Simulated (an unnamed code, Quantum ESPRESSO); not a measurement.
# Li(110), 5 layers, one monolayer of Al on hollow sites: vacuum level and surface dipole, part 4 of 6

Wanted: work functions and the surface dipole of Li(110), 5 layers, one monolayer of Al on hollow sites at several levels, with their cost.

Quantum ESPRESSO 7.5; plane-wave DFT, PBE, GBRV ultrasoft pseudopotentials; geometry and cross-check by the unnamed code with PAW datasets.

So far. Step 8 (Ground state: open boundaries by the effective …): The upper level is 4.330 eV against 4.323 eV from the periodic run.

**9. SCF with pw.x: PW91, GBRV ultrasoft**

Next, another level on the same atoms.

Level of this step: plane-wave DFT, PW91, GBRV ultrasoft pseudopotentials made under PBE (Quantum ESPRESSO 7.5). input_dft overrides the functional of the files.

gbrv-pw91.in

```
&control
  prefix = 'gbrv-pw91'
  outdir = './out'
  pseudo_dir = './pseudo'
  calculation = 'scf'
  tprnfor = .true.
/
&system
  ibrav = 0
  nat = 6
  ntyp = 2
  ecutwfc = 40
  ecutrho = 200
  input_dft = 'pw91'
  occupations = 'smearing'
  smearing = 'mv'
  degauss = 0.02
  assume_isolated = 'esm'
  esm_bc = 'bc1'
/
&electrons
  conv_thr = 1e-07
  mixing_beta = 0.4
  electron_maxstep = 120
  mixing_mode = 'local-TF'
/
ATOMIC_SPECIES
  Li  6.9400  li_pbe_v1.4.uspp.F.UPF
  Al  26.9815  al_pbe_v1.uspp.F.UPF
CELL_PARAMETERS angstrom
  2.46780266630000 -1.74500000000000 0.00000000000000
  2.46780266630000 1.74500000000000 0.00000000000000
  0.00000000000000 0.00000000000000 28.87121066540000
ATOMIC_POSITIONS crystal
  Li  0.000000000000 0.000000000000 -0.206897640322
  Li  0.500000000000 0.500000000000 -0.121421395622
  Li  0.000000000000 0.000000000000 -0.035945151022
  Li  0.484532965065 0.484532965065 0.047262279879
  Li  -0.025977830422 -0.025977830422 0.131884854796
  Al  0.391323315581 0.391323315581 0.206897640322
K_POINTS automatic
  8 8 1 0 0 0
```

Run with:

```sh
$ OMP_NUM_THREADS=1 mpirun -n 2 pw.x -nk 2 -in gbrv-pw91.in > gbrv-pw91.out
```

Log:

```text
[banner, memory and clock lines left out]
Program PWSCF v.7.5 starts
[citation notice left out]

[...]
Message from routine setup:
[...]
bravais-lattice index     =            0
     lattice parameter (alat)  =       5.7116  a.u.
     unit-cell volume          =    1678.0212 (a.u.)^3
     number of atoms/cell      =            6
     number of atomic types    =            2
     number of electrons       =        18.00
     number of Kohn-Sham states=           13
     kinetic-energy cutoff     =      40.0000  Ry
     charge density cutoff     =     200.0000  Ry
     scf convergence threshold =      1.0E-07
     mixing beta               =       0.4000
     number of iterations used =            8  local-TF  mixing
     Exchange-correlation= PW91
                           (   1   4   2   2   0   0   0)

     Effective Screening Medium Method
     Boundary Conditions: Vacuum-Slab-Vacuum
     total charge in unit cell        =   0.0000
     grid points for fit at edges     =        4

[...]
PseudoPot. # 1 for Li read from file:
     ./pseudo/li_pbe_v1.4.uspp.F.UPF
     Pseudo is Ultrasoft, Zval =  3.0
     Generated by new atomic code, or converted to UPF format
     Using radial grid of  751 points,  5 beta functions with:
                l(1) =   0
                l(2) =   0
                l(3) =   0
                l(4) =   1
                l(5) =   1
     Q(r) pseudized with 10 coefficients,  rinner =    1.150   1.150   1.150

     PseudoPot. # 2 for Al read from file:
     ./pseudo/al_pbe_v1.uspp.F.UPF
     Pseudo is Ultrasoft + core correction, Zval =  3.0
     Generated by new atomic code, or converted to UPF format
     Using radial grid of  893 points,  3 beta functions with:
                l(1) =   0
                l(2) =   1
                l(3) =   2
     Q(r) pseudized with  8 coefficients,  rinner =    0.900   0.900   0.900
                                                       0.900   0.900

     atomic species   valence    mass     pseudopotential
     Li                3.00     6.94000     Li( 1.00)
     Al                3.00    26.98150     Al( 1.00)

      2 Sym. Ops. (no inversion) found

[...]
number of k points=    21  Marzari-Vanderbilt smearing, width (Ry)=  0.0200
[...]
Dense  grid:    80083 G-vectors     FFT dimensions: (  25,  25, 250)

     Smooth grid:    57473 G-vectors     FFT dimensions: (  24,  24, 225)

     Initial potential from superposition of free atoms

     starting charge      15.7438, renormalised to      18.0000

     negative rho (up, down):  1.332E-04 0.000E+00
     Starting wfcs are   29 randomized atomic wfcs

     Self-consistent Calculation

     iteration #  1     ecut=    40.00 Ry     beta= 0.40
     Davidson diagonalization with overlap
     c_bands:  4 eigenvalues not converged
     c_bands:  1 eigenvalues not converged
     ethr =  1.00E-02,  avg # of iterations =  6.4

     negative rho (up, down):  4.883E-02 0.000E+00

     total energy              =     -92.14309583 Ry
     estimated scf accuracy    <     115.14297135 Ry

     iteration #  2     ecut=    40.00 Ry     beta= 0.40
[...]
negative rho (up, down):  3.500E-01 0.000E+00

[...]
total energy              =     -79.57397047 Ry
     estimated scf accuracy    <     102.89679071 Ry

     iteration #  3     ecut=    40.00 Ry     beta= 0.40
[...]
c_bands:  1 eigenvalues not converged
     c_bands:  1 eigenvalues not converged
     c_bands:  1 eigenvalues not converged
     c_bands:  2 eigenvalues not converged
     c_bands:  1 eigenvalues not converged
[...]
negative rho (up, down):  1.356E-01 0.000E+00

[...]
total energy              =     -81.16560331 Ry
     estimated scf accuracy    <      53.32370036 Ry

     iteration #  4     ecut=    40.00 Ry     beta= 0.40
[...]
negative rho (up, down):  1.122E+00 0.000E+00

[...]
total energy              =     -67.18885525 Ry
     estimated scf accuracy    <      54.25798944 Ry

     iteration #  5     ecut=    40.00 Ry     beta= 0.40
[...]
c_bands:  3 eigenvalues not converged
     c_bands:  5 eigenvalues not converged
     c_bands:  1 eigenvalues not converged
     c_bands:  4 eigenvalues not converged
     c_bands:  3 eigenvalues not converged
     c_bands:  5 eigenvalues not converged
     c_bands:  4 eigenvalues not converged
     c_bands:  3 eigenvalues not converged
     c_bands:  5 eigenvalues not converged
     c_bands:  5 eigenvalues not converged
     c_bands:  1 eigenvalues not converged
[...]
negative rho (up, down):  1.099E-01 0.000E+00

[...]
total energy              =     -78.07685416 Ry
     estimated scf accuracy    <      31.36501386 Ry

     iteration #  6     ecut=    40.00 Ry     beta= 0.40
[...]
negative rho (up, down):  3.680E-01 0.000E+00

[...]
total energy              =     -77.22453715 Ry
     estimated scf accuracy    <      10.79062638 Ry

[...]
iteration # 71     ecut=    40.00 Ry     beta= 0.40
[...]
negative rho (up, down):  7.613E-05 0.000E+00

[...]
total energy              =     -79.11528290 Ry
     estimated scf accuracy    <       0.00000029 Ry

     iteration # 72     ecut=    40.00 Ry     beta= 0.40
[...]
negative rho (up, down):  7.071E-05 0.000E+00

[...]
total energy              =     -79.11528408 Ry
     estimated scf accuracy    <       0.00000024 Ry

     iteration # 73     ecut=    40.00 Ry     beta= 0.40
[...]
negative rho (up, down):  7.070E-05 0.000E+00

[...]
total energy              =     -79.11528399 Ry
     estimated scf accuracy    <       0.00000011 Ry

     iteration # 74     ecut=    40.00 Ry     beta= 0.40
[...]
negative rho (up, down):  6.274E-05 0.000E+00

[...]
End of self-consistent calculation

          k = 0.0000 0.0000 0.0000 (  7183 PWs)   bands (ev):

   -50.9806 -50.5610 -50.5166 -50.4853 -50.2872 -11.0384  -7.2094  -6.7962
    -6.1429  -5.3454  -4.4195  -3.6529  -1.0181

          k = 0.0765 0.1083 0.0000 (  7203 PWs)   bands (ev):

   -50.9795 -50.5598 -50.5154 -50.4843 -50.2860 -10.7624  -6.9909  -6.5764
    -5.9195  -5.1130  -4.1698  -3.3745  -0.7808

[...]
the Fermi energy is    -3.8090 ev

!    total energy              =     -79.11528571 Ry
     estimated scf accuracy    <       0.00000007 Ry
     smearing contrib. (-TS)   =      -0.00019772 Ry
     internal energy E=F+TS    =     -79.11508800 Ry

     The total energy is F=E-TS. E is the sum of the following terms:
     one-electron contribution =    1146.01976659 Ry
     hartree contribution      =    -581.43835459 Ry
     xc contribution           =     -21.08693675 Ry
     ewald contribution        =    -622.60956324 Ry

     convergence has been achieved in  74 iterations

     negative rho (up, down):  6.274E-05 0.000E+00

     Forces acting on atoms (cartesian axes, Ry/au):

     atom    1 type  1   force =     0.00008658   -0.00000000    0.00264150
     atom    2 type  1   force =     0.00009109    0.00000000   -0.00235281
     atom    3 type  1   force =     0.00007479    0.00000000   -0.00200929
     atom    4 type  1   force =    -0.00064674    0.00000000    0.00056843
     atom    5 type  1   force =     0.00015357    0.00000000    0.00026729
     atom    6 type  2   force =     0.00024072   -0.00000000    0.00023078

     Total force =     0.004186     Total SCF correction =     0.000400

[...]
```

This step gave:

```
free energy                                                    : -1076.4183 eV
Fermi energy                                                   : -3.809 eV
vacuum line at the lower end of the cell, over the Fermi level : 3.277 eV
vacuum line at the upper end of the cell, over the Fermi level : 4.341 eV
```

The potential energy, planar mean oscillates, so the rows of the table below give means over windows of 2.42 Å about each position, cut where the curve ends. Its maxima inside the range that stand out by 2 % of the span (Å: eV): -4.7: 1.85, -2.3: 1.85, 0.1: 1.71, 2.5: 1.73, 4.7: 0.734. Its minima: -6.0: -2.73, -3.5: -2.44, -1.0: -2.36, 1.4: -2.38, 3.8: -2.18, 6.0: -11.0.

Electrostatic potential energy of an electron; zero at the Fermi level. Potential energy, planar mean against z; means over each step:

| z (Å) | potential energy, planar mean (eV) |
| --- | --- |
| -13.23 | 3.28 |
| -10.81 | 3.27 |
| -8.39 | 2.93 |
| -5.97 | -0.473 |
| -3.55 | -0.220 |
| -1.13 | -0.180 |
| 1.29 | -0.222 |
| 3.71 | -0.251 |
| 6.13 | -4.40 |
| 8.55 | 4.05 |
| 10.97 | 4.34 |
| 13.39 | 4.34 |

The upper face goes from 4.330 eV (PBE, GBRV) to 4.341 eV, a change of +0.011 eV.

**10. Self-consistent run: PBE, SPMS norm-conserving**

Level of this step: plane-wave DFT, PBE, SPMS norm-conserving pseudopotentials (Quantum ESPRESSO 7.5).

spms-pbe.in, as its differences from the input of step 9:

```diff
@@ -1,3 +1,3 @@
 &control
-  prefix = 'gbrv-pw91'
+  prefix = 'spms-pbe'
   outdir = './out'
@@ -11,5 +11,4 @@
   ntyp = 2
-  ecutwfc = 40
-  ecutrho = 200
-  input_dft = 'pw91'
+  ecutwfc = 60
+  ecutrho = 240
   occupations = 'smearing'
@@ -27,4 +26,4 @@
 ATOMIC_SPECIES
-  Li  6.9400  li_pbe_v1.4.uspp.F.UPF
-  Al  26.9815  al_pbe_v1.uspp.F.UPF
+  Li  6.9400  03_Li_3_1.6_1.6_pbe_v1.0.upf
+  Al  26.9815  13_Al_3_1.9_1.9_pbe_n_v1.0.upf
 CELL_PARAMETERS angstrom
```

Run with:

```sh
$ OMP_NUM_THREADS=1 mpirun -n 2 pw.x -nk 2 -in spms-pbe.in > spms-pbe.out
```

Log:

```text
[banner, memory and clock lines left out]
Program PWSCF v.7.5 starts
[citation notice left out]

[...]
Message from routine setup:
[...]
bravais-lattice index     =            0
     lattice parameter (alat)  =       5.7116  a.u.
     unit-cell volume          =    1678.0212 (a.u.)^3
     number of atoms/cell      =            6
     number of atomic types    =            2
     number of electrons       =        18.00
     number of Kohn-Sham states=           13
     kinetic-energy cutoff     =      60.0000  Ry
     charge density cutoff     =     240.0000  Ry
     scf convergence threshold =      1.0E-07
     mixing beta               =       0.4000
     number of iterations used =            8  local-TF  mixing
     Exchange-correlation= PBE
                           (   1   4   3   4   0   0   0)

     Effective Screening Medium Method
     Boundary Conditions: Vacuum-Slab-Vacuum
     total charge in unit cell        =   0.0000
     grid points for fit at edges     =        4

[...]
PseudoPot. # 1 for Li read from file:
     ./pseudo/03_Li_3_1.6_1.6_pbe_v1.0.upf
     Pseudo is Norm-conserving, Zval =  3.0
     Generated using ONCVPSP code by D. R. Hamann
     Using radial grid of 1938 points,  4 beta functions with:
                l(1) =   0
                l(2) =   0
                l(3) =   1
                l(4) =   1

     PseudoPot. # 2 for Al read from file:
     ./pseudo/13_Al_3_1.9_1.9_pbe_n_v1.0.upf
     Pseudo is Norm-conserving + core correction, Zval =  3.0
     Generated using ONCVPSP code by D. R. Hamann
     Using radial grid of 1872 points,  6 beta functions with:
                l(1) =   0
                l(2) =   0
                l(3) =   1
                l(4) =   1
                l(5) =   2
                l(6) =   2

     atomic species   valence    mass     pseudopotential
     Li                3.00     6.94000     Li( 1.00)
     Al                3.00    26.98150     Al( 1.00)

      2 Sym. Ops. (no inversion) found

[...]
number of k points=    21  Marzari-Vanderbilt smearing, width (Ry)=  0.0200
[...]
Dense  grid:   105083 G-vectors     FFT dimensions: (  30,  30, 270)

     Initial potential from superposition of free atoms

     starting charge      17.9748, renormalised to      18.0000

     negative rho (up, down):  1.525E-05 0.000E+00
     Starting wfcs are   14 randomized atomic wfcs

     Self-consistent Calculation

     iteration #  1     ecut=    60.00 Ry     beta= 0.40
     Davidson diagonalization with overlap
     ethr =  1.00E-02,  avg # of iterations =  8.7

     negative rho (up, down):  1.127E-06 0.000E+00

     total energy              =     -75.12465735 Ry
     estimated scf accuracy    <       0.28719656 Ry

     iteration #  2     ecut=    60.00 Ry     beta= 0.40
[...]
total energy              =     -75.34512302 Ry
     estimated scf accuracy    <       0.23947905 Ry

     iteration #  3     ecut=    60.00 Ry     beta= 0.40
[...]
total energy              =     -75.31542791 Ry
     estimated scf accuracy    <       0.18650532 Ry

     iteration #  4     ecut=    60.00 Ry     beta= 0.40
[...]
total energy              =     -75.33486053 Ry
     estimated scf accuracy    <       0.01766181 Ry

     iteration #  5     ecut=    60.00 Ry     beta= 0.40
[...]
c_bands:  1 eigenvalues not converged
     c_bands:  1 eigenvalues not converged
     c_bands:  2 eigenvalues not converged
     c_bands:  5 eigenvalues not converged
     c_bands:  1 eigenvalues not converged
     c_bands:  1 eigenvalues not converged
     c_bands:  1 eigenvalues not converged
     c_bands:  4 eigenvalues not converged
     c_bands:  1 eigenvalues not converged
[...]
total energy              =     -75.36816368 Ry
     estimated scf accuracy    <       0.22713557 Ry

     iteration #  6     ecut=    60.00 Ry     beta= 0.40
[...]
c_bands:  1 eigenvalues not converged
[...]
total energy              =     -75.37285868 Ry
     estimated scf accuracy    <       0.16896830 Ry

[...]
iteration # 29     ecut=    60.00 Ry     beta= 0.40
[...]
total energy              =     -75.36283164 Ry
     estimated scf accuracy    <       0.00001064 Ry

     iteration # 30     ecut=    60.00 Ry     beta= 0.40
[...]
negative rho (up, down):  1.112E-05 0.000E+00

[...]
total energy              =     -75.36282399 Ry
     estimated scf accuracy    <       0.00001140 Ry

     iteration # 31     ecut=    60.00 Ry     beta= 0.40
[...]
total energy              =     -75.36282912 Ry
     estimated scf accuracy    <       0.00000099 Ry

     iteration # 32     ecut=    60.00 Ry     beta= 0.40
[...]
End of self-consistent calculation

          k = 0.0000 0.0000 0.0000 ( 13081 PWs)   bands (ev):

   -50.8469 -50.4265 -50.3813 -50.3500 -50.1370 -11.0075  -7.1885  -6.7766
    -6.1260  -5.3292  -4.4020  -3.6360  -0.8798

          k = 0.0765 0.1083 0.0000 ( 13097 PWs)   bands (ev):

   -50.8457 -50.4253 -50.3800 -50.3490 -50.1358 -10.7313  -6.9703  -6.5570
    -5.9028  -5.0972  -4.1526  -3.3575  -0.6625

[...]
the Fermi energy is    -3.7922 ev

!    total energy              =     -75.36282857 Ry
     estimated scf accuracy    <       0.00000009 Ry
     smearing contrib. (-TS)   =      -0.00019865 Ry
     internal energy E=F+TS    =     -75.36262992 Ry

     The total energy is F=E-TS. E is the sum of the following terms:
     one-electron contribution =    1148.45982256 Ry
     hartree contribution      =    -583.26474002 Ry
     xc contribution           =     -17.94814922 Ry
     ewald contribution        =    -622.60956323 Ry

     convergence has been achieved in  32 iterations

     Forces acting on atoms (cartesian axes, Ry/au):

     atom    1 type  1   force =    -0.00000730   -0.00000000    0.00368669
     atom    2 type  1   force =     0.00000097   -0.00000000   -0.00198127
     atom    3 type  1   force =    -0.00001363    0.00000000   -0.00188167
     atom    4 type  1   force =    -0.00005466   -0.00000000   -0.00011978
     atom    5 type  1   force =    -0.00004957   -0.00000000    0.00012912
     atom    6 type  2   force =     0.00012419   -0.00000000    0.00010295

     Total force =     0.004596     Total SCF correction =     0.000541
     SCF correction compared to forces is large: reduce conv_thr to get better values

[...]
```

This step gave:

* free energy: -1025.3635 eV
* Fermi energy: -3.792 eV
* vacuum line at the lower end of the cell, over the Fermi level: 3.244 eV
* vacuum line at the upper end of the cell, over the Fermi level: 4.340 eV

The potential energy, planar mean oscillates, so the rows of the table below give means over windows of 2.41 Å about each position, cut where the curve ends. Its maxima inside the range that stand out by 2 % of the span (Å: eV): -4.7: 1.83, -2.2: 1.86, 0.2: 1.72, 2.6: 1.75, 4.7: 0.749. Its minima: -6.0: -5.32, -3.5: -5.02, -1.1: -4.90, 1.4: -4.93, 3.9: -4.64, 6.0: -7.37.

Electrostatic potential energy of an electron; zero at the Fermi level. Potential energy, planar mean against z; means over each step:

z (Å), potential energy, planar mean (eV) and a bar from the least value:
```
   -13.23       3.24 ##########################
   -10.82       3.24 ##########################
    -8.41       2.92 ########################
    -6.00      -0.89 #########
    -3.59      -0.63 ##########
    -1.18      -0.57 ##########
     1.23      -0.61 ##########
     3.64      -0.58 ##########
     6.05      -3.20 
     8.46       3.98 #############################
    10.87       4.34 ##############################
    13.28       4.34 ##############################
```

The upper face goes from 4.330 eV (PBE, GBRV) to 4.340 eV, a change of +0.010 eV, a small one, from the pseudopotentials and their cutoffs.

(Continued in part 5 of 6.)

[Logs are printed without paths, hosts, clocks, repeated set-up lines and the standing remarks that a program may print on its own settings, such as how far it seeks lower states.]

[Hosts, paths, dates, database ids (printed as entryN), source tags and the programs' standing remarks are cut or masked in the printed files.]

[Maps of the electrostatic potential energy from the unnamed code leave out the sawtooth potential of an applied field or a dipole correction, so their vacuum need not be flat; planar profiles and work functions include it.]
